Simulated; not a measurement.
# Band gap of WSSe/WSSe (bilayer of trigonal-prismatic sheets) from density functionals to GW

Which level of theory is worth its cost for the gap of WSSe/WSSe (bilayer of trigonal-prismatic sheets)?

Method: density functionals, hybrids and G0W0, plane waves, PAW.

This is a report of a sequence of runs, with most program output left out.

### Step 1. The starting structure

The cell holds 6 atoms: 2 W, 2 S and 2 Se. Its edges and angles: a = 3.221 Å, b = 3.221 Å, c = 42.000 Å, α = 90.0°, β = 90.0°, γ = 120.0°. Regions: layer 1 (WSSe), 3 atoms (1 W, 1 S and 1 Se); layer 2 (WSSe), 3 atoms (1 W, 1 S and 1 Se). Vacuum lies along c.

The structure was relaxed with PBE-D3(BJ). At the settings of the band run the largest force is still 0.13 eV/Å. The runs that relaxed it are not among those shown. Spin-orbit coupling is left out unless a step names it. The Coulomb interaction is cut off across the vacuum.

### Step 2. PBE on the 9×9×1 mesh

The cheap functional maps the bands first; the places of the edges decide which points the dearer methods must see.

This step: DFT, PBE, plane waves, PAW; PAW set soft_1.

input.yaml reads:

```yaml
crystal:
  lattice:
    - [3.2206150645, 0.0, 0.0]
    - [-1.6103075322, 2.7891344616, 0.0]
    - [0.0, 0.0, 42.0]
  atoms:
    - { symbol: W, position: [0.3333333333, 0.6666666667, 0.4291221731] }
    - { symbol: S, position: [0.6666666667, 0.3333333333, 0.465782049] }
    - { symbol: Se, position: [0.6666666667, 0.3333333333, 0.3882257129] }
    - { symbol: W, position: [0.0, 0.0, 0.5708609256] }
    - { symbol: S, position: [0.3333333333, 0.6666666667, 0.534226794] }
    - { symbol: Se, position: [0.3333333333, 0.6666666667, 0.6117742871] }
  periodic: [true, true, false]
kpoints:
  mp_grid: { grid: [9, 9, 1] }
  band_path:
    path:
      - [0, 0, 0]
      - [0.5, 0, 0]
      - [0.3333333333333, 0.3333333333333, 0]
      - [0, 0, 0]
    npoints: 10
hamiltonian:
  xc: pbe
  pseudopotentials: { kind: paw, paw: { folder: soft_1 } }
scf:
  occupations: { method: fermi_dirac, width: 0.02 }
  n_extra_bands: 6
output:
  eigenvalues: true
  forces: true
  stress: true
  write_density: true
  write_potential: true
  elf: true
  volumetric_format: npy
```

The run is started by

```bash
dft run input.yaml --threads 4 --pin off --max-ram 17510MiB --backend cpu --events-out ev --progress --plain --runs-dir out
```

It took 15 s on 4 threads of Arm Neoverse V1, shared host; peak memory 0.9 GiB.

Numbers from this step:

| Property | Result |
| --- | --- |
| filled bands | 36 |
| gap | 1.024 eV |
| valence top at | Γ |
| conduction bottom at | k = (0.167, 0.167, 0.000) |
| least direct gap | 1.718 eV |
| cell height | 42 Å |
| thickness between outer atoms | 9.389 Å |
| ionisation potential (top face) | 4.443 eV |
| electron affinity (top face) | 3.418 eV |

The gap is indirect, with the least direct gap 0.69 eV higher.

### Step 3. PBE+SOC on the 9×9×1 mesh

The many-body steps leave out spin-orbit coupling, so its effect is taken from a two-component run, with twice the bands.

This step: DFT, PBE with spin-orbit coupling, plane waves, PAW; PAW set soft_1.

input.yaml: that of step 2 with these lines changed.

```diff
@@ -17,13 +17,16 @@
     path:
-      - [0, 0, 0]
-      - [0.5, 0, 0]
-      - [0.3333333333333, 0.3333333333333, 0]
-      - [0, 0, 0]
-    npoints: 10
+      - [0.0, 0.0, 0.0]
+      - [0.5, 0.0, 0.0]
+      - [0.3333333333, 0.3333333333, 0.0]
+      - [0.1666666667, 0.1666666667, 0.0]
+    npoints: 1
 hamiltonian:
   xc: pbe
-  pseudopotentials: { kind: paw, paw: { folder: soft_1 } }
+  pseudopotentials: { kind: paw_fr, paw: { folder: soft_1 } }
 scf:
   occupations: { method: fermi_dirac, width: 0.02 }
-  n_extra_bands: 6
+  n_extra_bands: 12
+magnetization:
+  noncollinear: true
+  spin_orbit: true
 output:
@@ -32,5 +35 @@
   stress: true
-  write_density: true
-  write_potential: true
-  elf: true
-  volumetric_format: npy
```

Elapsed: 66 s, on 4 threads; peak memory 2.6 GiB; 4.3 min of CPU time.

Numbers from this step:

```yaml
gap: 0.9110 eV
valence_top_at: Γ
conduction_bottom_at: k = (0.167, 0.167, 0.000)
least_direct_gap: 1.447 eV
cell_height: 42 Å
thickness_between_outer_atoms: 9.389 Å
ionisation_potential_top_face: 4.419 eV
electron_affinity_top_face: 3.508 eV
```

The gap stands −0.11 eV against PBE.

### Step 4. HSE06 on the 6×6×1 mesh

The screened hybrid is the usual rung above semilocal functionals: a quarter of exact exchange, cut off beyond a few ångström.

This step: DFT, HSE06, plane waves, PAW; PAW set soft_1.

input.yaml: that of step 3 with these lines changed.

```diff
@@ -14,3 +14,3 @@
 kpoints:
-  mp_grid: { grid: [9, 9, 1] }
+  mp_grid: { grid: [6, 6, 1] }
   band_path:
@@ -23,13 +23,12 @@
 hamiltonian:
-  xc: pbe
-  pseudopotentials: { kind: paw_fr, paw: { folder: soft_1 } }
+  xc: hse06
+  pseudopotentials: { kind: paw, paw: { folder: soft_1 } }
 scf:
-  occupations: { method: fermi_dirac, width: 0.02 }
-  n_extra_bands: 12
-magnetization:
-  noncollinear: true
-  spin_orbit: true
+  occupations: { method: fixed }
+  n_extra_bands: 6
 output:
   eigenvalues: true
-  forces: true
-  stress: true
+  write_density: true
+  write_potential: true
+  elf: true
+  volumetric_format: npy
```

Run time: 2.3 min. Hardware: 4 threads; peak memory 5.9 GiB.

Numbers from this step:

```yaml
gap: 1.560 eV
valence_top_at: Γ
conduction_bottom_at: k = (0.167, 0.167, 0.000)
least_direct_gap: 2.210 eV
ionisation_potential_top_face: 4.824 eV
electron_affinity_top_face: 3.264 eV
```

The gap stands +0.54 eV against PBE.

### Step 5. G0W0@PBE, 6×6×1 mesh, 556 empty bands, screening to 75 eV, PAW set soft_1 files

G0W0 replaces the xc potential by the self-energy, built once from these orbitals. Only a window of levels is corrected, while the sums run over the empty bands that the input names. This step takes PAW set soft_1 files.

This step: G0W0 on PBE, plane waves, PAW; PAW set soft_1.

input.yaml: that of step 4 with these lines changed.

```diff
@@ -15,11 +15,4 @@
   mp_grid: { grid: [6, 6, 1] }
-  band_path:
-    path:
-      - [0.0, 0.0, 0.0]
-      - [0.5, 0.0, 0.0]
-      - [0.3333333333, 0.3333333333, 0.0]
-      - [0.1666666667, 0.1666666667, 0.0]
-    npoints: 1
 hamiltonian:
-  xc: hse06
+  xc: pbe
   pseudopotentials: { kind: paw, paw: { folder: soft_1 } }
@@ -27,8 +20,8 @@
   occupations: { method: fixed }
-  n_extra_bands: 6
-output:
-  eigenvalues: true
-  write_density: true
-  write_potential: true
-  elf: true
-  volumetric_format: npy
+  convergence: { dr2_threshold: 1.0e-10 }
+gw:
+  n_empty_bands: 556
+  ecut_chi: 75.0
+  qp_bands: [v2, c2]
+  qp_kpoints: band_edges
+  screening: { model: contour_deformation }
```

Run time: 11 min. Hardware: 4 threads; peak memory 7 GiB.

This step gave:

| Property | Result |
| --- | --- |
| bands summed | 592 |
| plane waves in the screening matrix | 539 |
| G0W0 gap on the mesh | 1.498 eV |
| k of the valence top | 0, 0, 0 |
| k of the conduction bottom | 0.1667, 0.1667, 0 |
| starting gap on the mesh | 1.026 eV |
| least direct G0W0 gap on the computed points | 2.340 eV |

The gap on the mesh goes from 1.03 eV to 1.50 eV, a correction of +0.47 eV. Between the two edge states, bare exchange in place of the xc potential would open the gap by 4.68 eV, and correlation takes back 4.20 eV.

### Step 6. The ladder

Times are wall times on 4 threads of Arm Neoverse V1, shared host, good to a factor of about two. G0W0 rows are gaps on the mesh, lowered by the amount that the mesh misses the start's edges, a rough step that assumes the same correction there, and left as they are where G0W0 moved an edge. Each GW time includes its own self-consistent start, and the row with a band path holds that path's cost.

```csv
level,mesh,"empty bands, cutoff",gap (eV),least direct gap (eV),time
PBE,9×9×1,-,1.02,1.72,15 s
PBE+SOC,9×9×1,-,0.91,1.45,66 s
HSE06,6×6×1,-,1.56,2.21,2.3 min
G0W0@PBE,6×6×1,"556, 75 eV",1.50,-,11 min
```

### Step 7. What came out

```json
{
 "PBE": "1.02 eV",
 "PBE+SOC": "0.91 eV",
 "HSE06": "1.56 eV",
 "G0W0@PBE": "1.50 eV (592 bands)",
 "how G0W0 is read": "gap on the mesh, lowered by the amount that the mesh misses the start's edges, a rough step that assumes the same correction there",
 "known limits": "not at the basis limit; coarse mesh for a sheet; no spin-orbit coupling"
}
```

In words: The lowest rung within 0.25 eV of G0W0@PBE is HSE06 (1.56 eV). Of the functionals, HSE06 lies nearest G0W0@PBE (+0.06 eV), at 0.21 times its time. Spin-orbit coupling changes the PBE gap by −0.11 eV; only rows marked SOC hold it. Bands and cutoff are finite, so the gap is not at the basis limit. The miss can reach some tenths of an eV and take either sign; the mesh is an error of its own. The mesh in the plane is coarse for a sheet; gap and any exciton binding can still move on denser ones.

[Paths, hosts, dates, memory and timing lines, banners, echoed tables and standing remarks are left out of the program output.]

[Logs are printed without paths, hosts, clocks, repeated set-up lines and the standing remarks that a program may print on its own settings, such as how far it seeks lower states.]

[Runs of the session that timed out or met a known fault of the program may be left out.]

[Cells called generated may have been cut or substituted from an entry of the Crystallography Open Database or the Materials Project.]

[Hosts, paths, dates, database ids (printed as entryN), source tags and the programs' standing remarks are cut or masked in the printed files.]
